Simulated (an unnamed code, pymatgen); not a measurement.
# What does Li3Cr look like in a diffractometer?

```
sample
1.0
    4.1526190800     0.0000000000     0.0000000000
    0.0000000000     4.1526190800     0.0000000000
    0.0000000000     0.0000000000     4.1526190800
Cr Li
1 3
Direct
0.00000000 0.00000000 0.00000000
0.50000000 0.50000000 0.00000000
0.50000000 0.00000000 0.50000000
0.00000000 0.50000000 0.50000000
```

The structure is made up (other elements in a known structure type) and was relaxed with DFT (PBEsol) in that symmetry; it need not be stable.

Predict the lines for Fe Kα (mean) X-rays, λ = 1.93735 Å, 10° to 90° (lines of intensity 1 or more), with isotropic B of 1.66 Å² (Cr) and 2.23 Å² (Li).

```tsv
2θ (°)	d (Å)	I	hkl
26.979	4.1526	100.0	100
38.524	2.9363	74.8	110
47.661	2.3975	50.6	111
55.619	2.0763	22.5	200
62.880	1.8571	28.9	210
69.694	1.6953	19.9	211
82.567	1.4682	11.5	220
88.823	1.3842	11.3	221, 300
```

The strongest lines are 100 at 26.98°, 110 at 38.52° and 111 at 47.66°. Calculated with pymatgen: kinematic powder X-ray diffraction, neutral independent atoms without anomalous dispersion, Lorentz-polarisation factor of an unpolarised beam without monochromator.

Intensity goes as |F|² × multiplicity × Lorentz-polarisation factor, with F = Σ f exp(−B s²) × Σ exp 2πi(hx + ky + lz) over the elements, s = sin θ/λ (f in electrons):

| hkl | s (Å⁻¹) | Cr: f·T × phase sum | Li: f·T × phase sum | abs F | m | LP | I |
| --- | --- | --- | --- | --- | --- | --- | --- |
| 100 | 0.120 | 20.58 × (1.00) | 2.00 × (-1.00) | 18.6 | 6 | 33.9 | 100.0 |
| 111 | 0.209 | 16.71 × (1.00) | 1.55 × (3.00) | 21.4 | 8 | 9.7 | 50.6 |
| 210 | 0.269 | 14.09 × (1.00) | 1.35 × (-1.00) | 12.7 | 24 | 5.2 | 28.9 |

For 100, |F| is 70 % of what all atoms in phase would give; for 210 it is 70 %.

Q: Which lines appear with neutrons of λ = 1.622 Å between 5° and 80°, and how strong are they (lines of intensity 2 or more; no thermal factor)?

```tsv
2θ (°)	d (Å)	I	hkl
22.524	4.1526	98.0	100
32.066	2.9363	100.0	110
39.543	2.3975	6.3	111
45.983	2.0763	3.6	200
51.787	1.8571	85.5	210
57.159	1.6953	73.0	211
67.062	1.4682	4.0	220
71.733	1.3842	65.9	221, 300
76.280	1.3132	48.9	310
```

The strongest lines are 110 at 32.07°, 100 at 22.52° and 210 at 51.79°. These are simulated lines (pymatgen; kinematic powder neutron diffraction, constant wavelength, bound coherent scattering lengths of natural elements, Lorentz factor 1/(sin² θ cos θ), nuclear scattering alone).

Scattering powers: Cr Z = 24, b = 3.635 fm and Li Z = 3, b = -1.9 fm. Li scatters neutrons with a negative length.

Wall times of the underlying runs (Li3Cr), all on 4 threads of Intel Xeon Platinum 8259CL at 2.50GHz (Skylake/Cascade Lake), shared host:

| program | run | level | atoms | k-mesh | cutoff | wall time |
| --- | --- | --- | --- | --- | --- | --- |
| pymatgen | X-ray powder pattern | – | – | – | – | 1.9 s |
| pymatgen | neutron powder pattern | – | – | – | – | 1.6 s |
| unnamed code | cell relaxation | PBEsol, spin-polarised | 4 | 7×7×7 | 420 eV | 12 s |

[Logs are printed without paths, hosts, clocks, repeated set-up lines and the standing remarks that a program may print on its own settings, such as how far it seeks lower states.]

[A formula made up here can match a known compound.]
